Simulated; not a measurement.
## 1T-HfSSe monolayer in a perpendicular field

Wanted: the out-of-plane response of the 1T-HfSSe monolayer. A positive field points along +c.

Program: an electronic-structure code. Level of theory: plane-wave DFT, PBE-D3(BJ), built-in PAW (set soft_1); PAW set soft_1. Results are calculated unless marked as measured.

### 1. Set-up

The cell holds 3 atoms: 1 Se, 1 Hf and 1 S. Cell: a = 3.700 Å, b = 3.700 Å, c = 37.762 Å, α = 90.0°, β = 90.0°, γ = 120.0°. Vacuum lies along c.

### 2. Relaxation

The starting cell is a guess, so the in-plane lattice and the atoms are relaxed first, with the slab cut off from its images along the normal.

Input file input.yaml:

```yaml
crystal:
  lattice:
    - [3.7, 0.0, 0.0]
    - [-1.85, 3.204293994, 0.0]
    - [0.0, 0.0, 37.7621215742]
  atoms:
    - { symbol: Se, position: [0.6666666667, 0.3333333333, 0.4554828829] }
    - { symbol: Hf, position: [0.0, 0.0, 0.5032135892] }
    - { symbol: S, position: [0.3333333333, 0.6666666667, 0.5445171171] }
  periodic: [true, true, false]
kpoints:
  mp_grid: { grid: [12, 12, 1] }
hamiltonian:
  xc: pbe
  dispersion: d3bj
  pseudopotentials: { kind: paw, paw: { folder: soft_1 } }
scf:
  occupations: { method: fermi_dirac, width: 0.05 }
  convergence: { dr2_threshold: 1.0e-09 }
relax:
  f_tol: 0.004
  max_steps: 90
  cell: {}
output:
  write_potential: true
  write_density: true
  volumetric_format: npy
```

Launch:

```bash
$ dft run input.yaml --threads 2 --pin off --max-ram 3072MiB --backend cpu --events-out ev --progress --plain --runs-dir out
```

Numbers of over 12 decimals in the logs are rounded to 6 here.

What it wrote:

```text
Warning: relax.cell: scf.convergence.dr2_threshold = 1e-9 eV is looser than the 1.68023650861e-10 eV advised for a relaxation that steers and ends on the stress (1e-10 eV for each atom of the cell: 3, times the square of relax.cell.stress_2d_tol = 0.05 N/m over 13.4 Å (the atoms' height at the walk's start and 5 Å past either face), 3.742e-2 GPa, over a crystal's default 0.05). What an SCF threshold leaves in a stress goes as its square root, and in the free energy as the threshold itself, and one threshold admits the most on a small cell: [figures from the program's tests cut] Set scf.convergence.dr2_threshold to 1.68023650861e-10 eV or tighter. [rest of the remark cut]
Engine: dft, x86_64-unknown-linux-gnu
Pseudopotentials: kind: paw
Pseudopotential: Se, paw, valence charge 16, recommended cutoff 420 eV (normal), soft_1/Se.paw
Pseudopotential: Hf, paw, valence charge 26, recommended cutoff 420 eV (normal), soft_1/Hf.paw
Pseudopotential: S, paw, valence charge 6, recommended cutoff 420 eV (normal), soft_1/S.paw
Functional definition: PBE
  parameter kappa = 0.804
  parameter beta = 0.066725
  exchange = pbe_x(kappa = kappa, mu = beta*pi^2/3)
  correlation = pbe_c(beta = beta)
Crystal: 3 atoms, lattice volume = 447.703 Å³
Basis set: ecut = 420 eV, 8755 PW (Γ), exchange–correlation on 50×50×512 points (8 copies of the dense FFT grid, shifted against one another)
Bands: 29, of which v1, the nominal top of the filled ones, is band 24 counted from 1 (23 counted from 0)
Symmetry: 6 space group operations
Space group: P3m1 (ITA 156), of the structure as read, at distance tolerance 7.7e-5 Å
k-points: 19 of 144 (time reversal used)
Non-local potential: Se, projectors of the file, l = 0: 2, l = 1: 2, l = 2: 3, l = 3: 1
Non-local potential: Hf, projectors of the file, l = 0: 3, l = 1: 2, l = 2: 2, l = 3: 3
Non-local potential: S, projectors of the file, l = 0: 2, l = 1: 2, l = 2: 1
PAW form: soft (Blöchl's): semilocal exchange-correlation on the pseudo side does not see the compensation charge
PAW one-centre angular grid: Se, 590 points (default); XC on 64 Gauss nodes
PAW one-centre angular grid: Hf, 590 points (default); XC on 64 Gauss nodes
PAW one-centre angular grid: S, 110 points (default); XC on 64 Gauss nodes
Initial density: superposition of atomic densities (neutral atoms: chi_scale 0, normalization atom)
Initial wavefunctions: pseudopotential atomic-orbital guess
Functional: x = pbe(κ = 0.804, μ = 0.219515), c = pbe(β = 0.066725)
SCF iter   1: F=—  HF=-22098.955811 eV  |F-HF|=—  |Δ(HF+E_count)|=         —  Δρ=1.95e-2  dr2=3.33e0  ethr=3.10e-3  ⟨swp⟩=15.1  Hψ=3662  notcnv=0
preconditioner: auto → Resta (q_TF=auto, 1.880 Å⁻¹)  ε∞=1.7  [insulator: Δε(μ)=1.218 eV  Ē_g=11.582 eV  σ=0.050 eV  W_gap=1.00  n_scr=22 (ndim 8)  ℏωp=9.6 eV  f_vac=0.809  D(μ)=0.00/eV (n_scr^D=0)  ε∞_Penn≈1.7  vacuum switching on, ρ_ref=9.7e-3 e/Å³]
SCF iter   2: F=—  HF=-22098.396851 eV  |F-HF|=—  |Δ(HF+E_count)|=   5.59e-1  Δρ=1.08e-2  dr2=1.71e0  ethr=3.10e-3  ⟨swp⟩=4.1  Hψ=1330  notcnv=0  defer=12
preconditioner: auto → LDOS  [insulator: Δε(μ)=0.244 eV  Ē_g=11.941 eV  σ=0.050 eV  W_gap=0.70  n_scr=22 (ndim 8)  ℏωp=9.6 eV  f_vac=0.811  D(μ)=0.50/eV (n_scr^D=4)  ε∞_Penn≈1.6  β→1.0]
SCF iter   3: F=—  HF=-22098.235490 eV  |F-HF|=—  |Δ(HF+E_count)|=   1.61e-1  Δρ=5.66e-3  dr2=7.60e-1  ethr=3.10e-3  ⟨swp⟩=5.2  Hψ=1248  notcnv=0  defer=12
SCF iter   4: F=—  HF=-22098.144635 eV  |F-HF|=—  |Δ(HF+E_count)|=   9.09e-2  Δρ=2.70e-3  dr2=1.64e-1  ethr=1.58e-3  ⟨swp⟩=3.6  Hψ=984  notcnv=0  defer=7
SCF iter   5: F=—  HF=-22098.120199 eV  |F-HF|=—  |Δ(HF+E_count)|=   2.44e-2  Δρ=9.97e-4  dr2=1.72e-2  ethr=3.43e-4  ⟨swp⟩=3.9  Hψ=993  notcnv=0  defer=7
SCF iter   6: F=—  HF=-22098.119730 eV  |F-HF|=—  |Δ(HF+E_count)|=   4.69e-4  Δρ=4.25e-4  dr2=8.43e-4  ethr=3.58e-5  ⟨swp⟩=2.6  Hψ=1146  notcnv=0  defer=7
SCF iter   7: F=—  HF=-22098.119501 eV  |F-HF|=—  |Δ(HF+E_count)|=   2.30e-4  Δρ=1.69e-4  dr2=1.05e-4  ethr=1.76e-6  ⟨swp⟩=2.9  Hψ=1066  notcnv=0  defer=7
SCF iter   8: F=—  HF=-22098.119523 eV  |F-HF|=—  |Δ(HF+E_count)|=   2.22e-5  Δρ=4.29e-5  dr2=1.46e-5  ethr=2.19e-7  ⟨swp⟩=2.9  Hψ=1115  notcnv=0  defer=7
SCF iter   9: F=—  HF=-22098.119510 eV  |F-HF|=—  |Δ(HF+E_count)|=   1.31e-5  Δρ=1.63e-5  dr2=1.73e-6  ethr=3.03e-8  ⟨swp⟩=3.1  Hψ=958  notcnv=0  defer=7
SCF iter  10: F=—  HF=-22098.119586 eV  |F-HF|=—  |Δ(HF+E_count)|=   7.67e-5  Δρ=4.06e-6  dr2=4.06e-8  ethr=3.61e-9  ⟨swp⟩=2.9  Hψ=1103  notcnv=0  defer=7
SCF iter  11: F=—  HF=-22098.119586 eV  |F-HF|=—  |Δ(HF+E_count)|=   1.65e-7  Δρ=9.54e-7  dr2=6.61e-9  ethr=8.47e-11  ⟨swp⟩=4.2  Hψ=1483  notcnv=0  defer=7
SCF iter  12: F=-22098.119586 eV  HF=-22098.119586 eV  |F-HF|=1.67e-9  |Δ(HF+E_count)|=   1.41e-8  Δρ=2.20e-7  dr2=1.36e-10  ethr=2.08e-12  ⟨swp⟩=10.5  Hψ=4653  notcnv=0
SCF 1 converged in 12 iterations: F = -22098.119586 eV  dr2 = 1.36e-10
  greatest PAW one-centre occupation: 1.000 electrons in one spin orbital (limit 2), on the Se atom at site 0 (counted from 0), in its partial waves of l = 2
relax step   1: F+E_penalty+E_count = -22098.11958641 eV  Δ(F+E_penalty+E_count) = +0.000e0 eV  max|allowed force component| = 1.799e0 eV/Å  Δτ_max = 0.0000 Å  P = -3.893 N/m  Ω = 447.703 Å³  fix = [c, alpha, beta]  reactions: c -0.000 N/m  (12 SCF iters, accepted)
Crystal: 3 atoms, lattice volume = 444.463 Å³
Basis set: ecut = 420 eV, 8707 PW (Γ), exchange–correlation on 50×50×512 points (8 copies of the dense FFT grid, shifted against one another)
Initial density: handed on by an earlier stage of this run
Initial wavefunctions: those handed on with the density
iter 1 solved again at ethr=5.82e-4 eV; its pass at ethr=3.10e-3 eV (dr2=2.79e-1 eV) is discarded
SCF iter   1: F=—  HF=-22098.493435 eV  |F-HF|=—  |Δ(HF+E_count)|=         —  Δρ=4.27e-3  dr2=2.86e-1  ethr=5.82e-4  ⟨swp⟩=2.0  Hψ=3999  notcnv=0
preconditioner: auto → Resta (q_TF=auto, 1.883 Å⁻¹)  ε∞=1.6  [insulator: Δε(μ)=0.712 eV  Ē_g=12.067 eV  σ=0.050 eV  W_gap=1.00  n_scr=22 (ndim 8)  ℏωp=9.6 eV  f_vac=0.825  D(μ)=0.00/eV (n_scr^D=0)  ε∞_Penn≈1.6  vacuum switching on, ρ_ref=1.1e-2 e/Å³]
SCF iter   2: F=—  HF=-22098.455942 eV  |F-HF|=—  |Δ(HF+E_count)|=   3.75e-2  Δρ=2.67e-3  dr2=1.02e-1  ethr=5.82e-4  ⟨swp⟩=4.8  Hψ=1098  notcnv=0
SCF iter   3: F=—  HF=-22098.433587 eV  |F-HF|=—  |Δ(HF+E_count)|=   2.24e-2  Δρ=1.06e-3  dr2=8.79e-3  ethr=2.13e-4  ⟨swp⟩=4.0  Hψ=1135  notcnv=0  defer=2
SCF iter   4: F=—  HF=-22098.434275 eV  |F-HF|=—  |Δ(HF+E_count)|=   6.88e-4  Δρ=7.27e-4  dr2=1.35e-2  ethr=1.83e-5  ⟨swp⟩=3.8  Hψ=1229  notcnv=0  defer=3
[...]
SCF iter   1: F=—  HF=-22098.441179 eV  |F-HF|=—  |Δ(HF+E_count)|=         —  Δρ=6.00e-4  dr2=4.72e-3  ethr=1.08e-5  ⟨swp⟩=3.0  Hψ=3345  notcnv=0
preconditioner: auto → Resta (q_TF=auto, 1.884 Å⁻¹)  ε∞=1.6  [insulator: Δε(μ)=0.766 eV  Ē_g=12.022 eV  σ=0.050 eV  W_gap=1.00  n_scr=22 (ndim 8)  ℏωp=9.7 eV  f_vac=0.822  D(μ)=0.00/eV (n_scr^D=0)  ε∞_Penn≈1.6  vacuum switching on, ρ_ref=1.0e-2 e/Å³]
SCF iter   2: F=—  HF=-22098.440692 eV  |F-HF|=—  |Δ(HF+E_count)|=   4.86e-4  Δρ=3.91e-4  dr2=2.83e-3  ethr=9.83e-6  ⟨swp⟩=2.9  Hψ=877  notcnv=0
SCF iter   3: F=—  HF=-22098.440271 eV  |F-HF|=—  |Δ(HF+E_count)|=   4.21e-4  Δρ=1.90e-4  dr2=5.26e-4  ethr=5.90e-6  ⟨swp⟩=3.0  Hψ=1001  notcnv=0
SCF iter   4: F=—  HF=-22098.440224 eV  |F-HF|=—  |Δ(HF+E_count)|=   4.68e-5  Δρ=1.20e-4  dr2=1.51e-4  ethr=1.10e-6  ⟨swp⟩=2.7  Hψ=731  notcnv=0
SCF iter   5: F=—  HF=-22098.440210 eV  |F-HF|=—  |Δ(HF+E_count)|=   1.45e-5  Δρ=4.91e-5  dr2=1.49e-5  ethr=3.14e-7  ⟨swp⟩=2.8  Hψ=915  notcnv=0
SCF iter   6: F=—  HF=-22098.440219 eV  |F-HF|=—  |Δ(HF+E_count)|=   9.46e-6  Δρ=1.99e-5  dr2=1.28e-6  ethr=3.11e-8  ⟨swp⟩=2.6  Hψ=1013  notcnv=0
SCF iter   7: F=—  HF=-22098.440301 eV  |F-HF|=—  |Δ(HF+E_count)|=   8.17e-5  Δρ=3.01e-6  dr2=3.91e-8  ethr=2.67e-9  ⟨swp⟩=3.1  Hψ=1061  notcnv=0
SCF iter   8: F=—  HF=-22098.440301 eV  |F-HF|=—  |Δ(HF+E_count)|=   1.87e-8  Δρ=7.52e-7  dr2=1.45e-9  ethr=8.14e-11  ⟨swp⟩=3.4  Hψ=1214  notcnv=0
SCF iter   9: F=-22098.440301 eV  HF=-22098.440301 eV  |F-HF|=1.97e-9  |Δ(HF+E_count)|=   5.22e-9  Δρ=2.81e-7  dr2=2.06e-10  ethr=2.08e-12  ⟨swp⟩=12.2  Hψ=4336  notcnv=0
SCF 3 converged in 9 iterations: F = -22098.440301 eV  dr2 = 2.06e-10
relax step   3: F+E_penalty+E_count = -22098.44030086 eV  Δ(F+E_penalty+E_count) = -7.311e-3 eV  max|allowed force component| = 2.691e-2 eV/Å  Δτ_max = 0.0303 Å  P = -0.227 N/m  Ω = 443.177 Å³  energy of the carried Pulay correction = +1.037e-4 eV  fix = [c, alpha, beta]  reactions: c -0.000 N/m  (9 SCF iters, accepted)
[...]
relax step   4: F+E_penalty+E_count = -22098.44059793 eV  Δ(F+E_penalty+E_count) = -2.971e-4 eV  max|allowed force component| = 5.815e-3 eV/Å  Δτ_max = 0.0002 Å  P = -0.054 N/m  Ω = 442.007 Å³  energy of the carried Pulay correction = +1.307e-4 eV  fix = [c, alpha, beta]  reactions: c -0.000 N/m  (8 SCF iters, accepted)
[...]
relax step   5: F+E_penalty+E_count = -22098.44062978 eV  Δ(F+E_penalty+E_count) = -3.185e-5 eV  max|allowed force component| = 2.122e-3 eV/Å  Δτ_max = 0.0007 Å  P = -0.000 N/m  Ω = 441.538 Å³  energy of the carried Pulay correction = +1.415e-4 eV  fix = [c, alpha, beta]  reactions: c -0.000 N/m  (7 SCF iters, accepted)
Initial wavefunctions: pseudopotential atomic-orbital guess (no wavefunctions were taken with the density)
iter 1 solved again at ethr=2.01e-6 eV; its pass at ethr=3.10e-3 eV (dr2=9.64e-4 eV) is discarded
SCF iter   1: F=—  HF=-22098.440355 eV  |F-HF|=—  |Δ(HF+E_count)|=         —  Δρ=7.31e-6  dr2=2.12e-7  ethr=2.01e-6  ⟨swp⟩=4.9  Hψ=5714  notcnv=0
eigensolver tolerance schedule: the retry pair's looser diagonalisation over-reported the residual by 4539.08 of it (diagonalisation noise at an unbounded share of the residual, at the tolerance the schedule requests for it); recorded, not acted on — ethr = c·dr2/N_el stays at c = 1.0e-1
preconditioner: auto → Resta (q_TF=auto, 1.885 Å⁻¹)  ε∞=1.6  [insulator: Δε(μ)=0.726 eV  Ē_g=12.031 eV  σ=0.050 eV  W_gap=1.00  n_scr=22 (ndim 8)  ℏωp=9.7 eV  f_vac=0.822  D(μ)=0.00/eV (n_scr^D=0)  ε∞_Penn≈1.6  vacuum switching on, ρ_ref=1.0e-2 e/Å³]
SCF iter   2: F=—  HF=-22098.440446 eV  |F-HF|=—  |Δ(HF+E_count)|=   9.09e-5  Δρ=5.44e-6  dr2=2.90e-7  ethr=4.42e-10  ⟨swp⟩=5.9  Hψ=2094  notcnv=0
SCF iter   3: F=—  HF=-22098.440446 eV  |F-HF|=—  |Δ(HF+E_count)|=   5.78e-8  Δρ=2.81e-6  dr2=2.83e-8  ethr=4.42e-10  ⟨swp⟩=3.1  Hψ=836  notcnv=0
SCF iter   4: F=—  HF=-22098.440446 eV  |F-HF|=—  |Δ(HF+E_count)|=   5.70e-9  Δρ=1.47e-6  dr2=3.72e-8  ethr=5.89e-11  ⟨swp⟩=3.0  Hψ=1016  notcnv=0
SCF iter   5: F=—  HF=-22098.440446 eV  |F-HF|=—  |Δ(HF+E_count)|=  5.02e-10  Δρ=6.81e-7  dr2=1.10e-8  ethr=5.89e-11  ⟨swp⟩=2.6  Hψ=729  notcnv=0
SCF iter   6: F=—  HF=-22098.440446 eV  |F-HF|=—  |Δ(HF+E_count)|=   1.05e-9  Δρ=3.79e-7  dr2=1.26e-9  ethr=2.29e-11  ⟨swp⟩=2.5  Hψ=754  notcnv=0
SCF iter   7: F=-22098.440446 eV  HF=-22098.440446 eV  |F-HF|=1.31e-10  |Δ(HF+E_count)|=  4.47e-10  Δρ=2.00e-7  dr2=3.50e-10  ethr=2.08e-12  ⟨swp⟩=16.1  Hψ=4649  notcnv=0
SCF 6 converged in 7 iterations: F = -22098.440446 eV  dr2 = 3.50e-10
relax step   6: F+E_penalty+E_count = -22098.44044602 eV  Δ(F+E_penalty+E_count) = +1.838e-4 eV  max|allowed force component| = 2.107e-3 eV/Å  Δτ_max = 0.0000 Å  P = +0.003 N/m  Ω = 441.538 Å³  fix = [c, alpha, beta]  reactions: c +0.000 N/m  stress off target by 3.36e-3 N/m on what of the cell is left free  SCF on the basis re-selected at this cell (its energy is not comparable with the rows above)  (7 SCF iters)
basis re-selected at this cell: Δ(F+E_penalty+E_count) = +1.838e-4 eV, ΔP = +0.003 N/m vs the last step (what re-selecting the basis moved, of the pressure what is left beyond the Pulay correction that the steps carried, after the strain that the cell walked since its last selection, with what the two solves' SCF thresholds leave and, on support functions, any second-order correction that the steps lacked; it is no m [...]
SCF converged after 7 iterations
Free energy (F): -22098.440446 eV
Harris-Foulkes:  -22098.440446 eV  (|F-HF|=1.31e-10)
Internal energy: -22098.440417 eV  (E = F + TS)
E sigma→0 (E₀):  -22098.440432 eV
Entropy (-TS):   -0.000029 eV (-0.010 meV/atom)
Fermi energy:    -5.376039 eV
--- Per-component energies (eV) ---
  E_band       = -1305.643215
  E_kinetic    = 621.419221
  E_local      = -155517.629676  (includes V_loc(G=0)·N_el)
  E_nonlocal   = -259.476358
  E_hartree    = 77266.900611
  E_xc         = -440.185623
  E_vxc        = -427.341644  (∫ρ·V_xc dr)
  E_paw        = -10435.847973  (= ΣΔE_a)
  E_vpaw       = -256.412882  (= ΣTr[D̂ρ^β])
  E_aug_tail   = -0.000292  (compensation charges beyond the density's cutoff)
  E_ewald      = 66667.103880
  E_disp       = -0.724209  (pairwise vdW)
  E_smearing   = -0.000029  (= −TS)
  E_closure    = 0.000000  (closes the sum)
  Σ components = -22098.440446   (vs F -22098.440446, Δ=0.00e0)
--- Forces (eV/Å), atoms counted from 1 ---
  atom   1  Se     0.00000000     0.00000000     0.00045084
  atom   2  Hf     0.00000000    -0.00000000    -0.00210875
  atom   3  S     -0.00000000    -0.00000000     0.00165375
  max |Σ_I F_I| component: 4.16e-6 eV/Å
--- 2D stress c σ (N/m, compression-positive) ---
        0.003365       0.000000       0.000000
       -0.000000       0.003365       0.000000
        0.000000       0.000000       0.000000
  P = ½ c Tr σ = 0.0034 N/m
--- Band table (eV; the first three rows and the last of 19) ---
  k-point 0: bands = [... 20 lower, -8.5843, -7.0062, -5.7137, -5.7137, -4.1147, -4.1147, -3.5407, -1.1762, ... 1 higher]
  k-point 1: bands = [... 20 lower, -8.5509, -6.8485, -6.2903, -5.9434, -4.0905, -3.8422, -3.3433, -1.0760, ... 1 higher]
  k-point 2: bands = [... 20 lower, -8.4734, -7.4074, -6.5816, -6.3452, -4.2781, -3.3300, -2.9788, -1.4327, ... 1 higher]
  k-point 18: bands = [... 20 lower, -9.3042, -8.0410, -7.9252, -7.8327, -3.3592, -2.8131, -2.5627, -0.4967, ... 1 higher]
  the weakly bound empty levels are not read free of the cell's end (no_gap_told)
--- Relaxed structure (5 steps of the walk, 5 accepted, 1 SCFs on fresh bases) ---
  F+E_penalty+E_count = -22098.44044602 eV   max|allowed force component| = 2.107e-3 eV/Å   (the final SCF, on the basis selected at the relaxed cell)
  cell:  # Å, volume = 441.5382 Å³
    - [3.674436, 0.0, 0]
    - [-1.837218, 3.182155, 0]
    - [0, 0, 37.7621215742]
  atoms:
    - { symbol: Se, position: [0.666667, 0.333333, 0.459826] }
    - { symbol: Hf, position: [0, 0, 0.503138] }
    - { symbol: S, position: [0.333333, 0.666667, 0.540250] }
```

It took 53 s on 2 threads of Intel Xeon Platinum 8488C (Sapphire Rapids), shared host; peak memory 0.76 GiB; 1.7 min of CPU time.

Relaxation path:

```tsv
step	energy less that of the first step (eV)	largest force component (eV/Å)	volume (Å³)
1	0.0000	1.7989	447.70
2	-0.3134	0.3290	444.46
3	-0.3207	0.0269	443.18
4	-0.3210	0.0058	442.01
5	-0.3210	0.0021	441.54
6*	-0.3209	0.0021	441.54
```

Relaxation steps marked * repeat the geometry before them on a plane-wave basis chosen anew for their cell, so energy and pressure can jump there.

The run keeps the 6 symmetry operations that it works with, so distortions that break them were not tested.

```tsv
cell as run	before	after	change
a (Å)	3.700	3.674	-0.7 %
b (Å)	3.700	3.674	-0.7 %
```

The atoms that moved most (Å, along periodic axes as changes of fractional coordinates times the final cell, across vacuum about the mean position):

```tsv
atom	dx	dy	dz	length
Se1	0.000	0.000	0.164	0.164
S3	0.000	0.000	-0.161	0.161
```

The relaxed structure:

```xyz
3
Lattice="3.6744 0.0000 0.0000 -1.8372 3.1822 0.0000 0.0000 0.0000 37.7621" Properties=species:S:1:pos:R:3
Se    1.8372    1.0607   17.3640
Hf    0.0000    0.0000   18.9995
S     0.0000    2.1214   20.4010
```

The lattice constant a goes from 3.700 to 3.674 Å.

[end of part 1 of 2]

[Logs are printed without paths, hosts, clocks, repeated set-up lines and the standing remarks that a program may print on its own settings, such as how far it seeks lower states.]

[Hosts, paths, dates, database ids (printed as entryN), source tags and the programs' standing remarks are cut or masked in the printed files.]

[Maps of the electrostatic potential energy from the program leave out the sawtooth potential of an applied field or a dipole correction, so their vacuum need not be flat; planar profiles and work functions include it.]
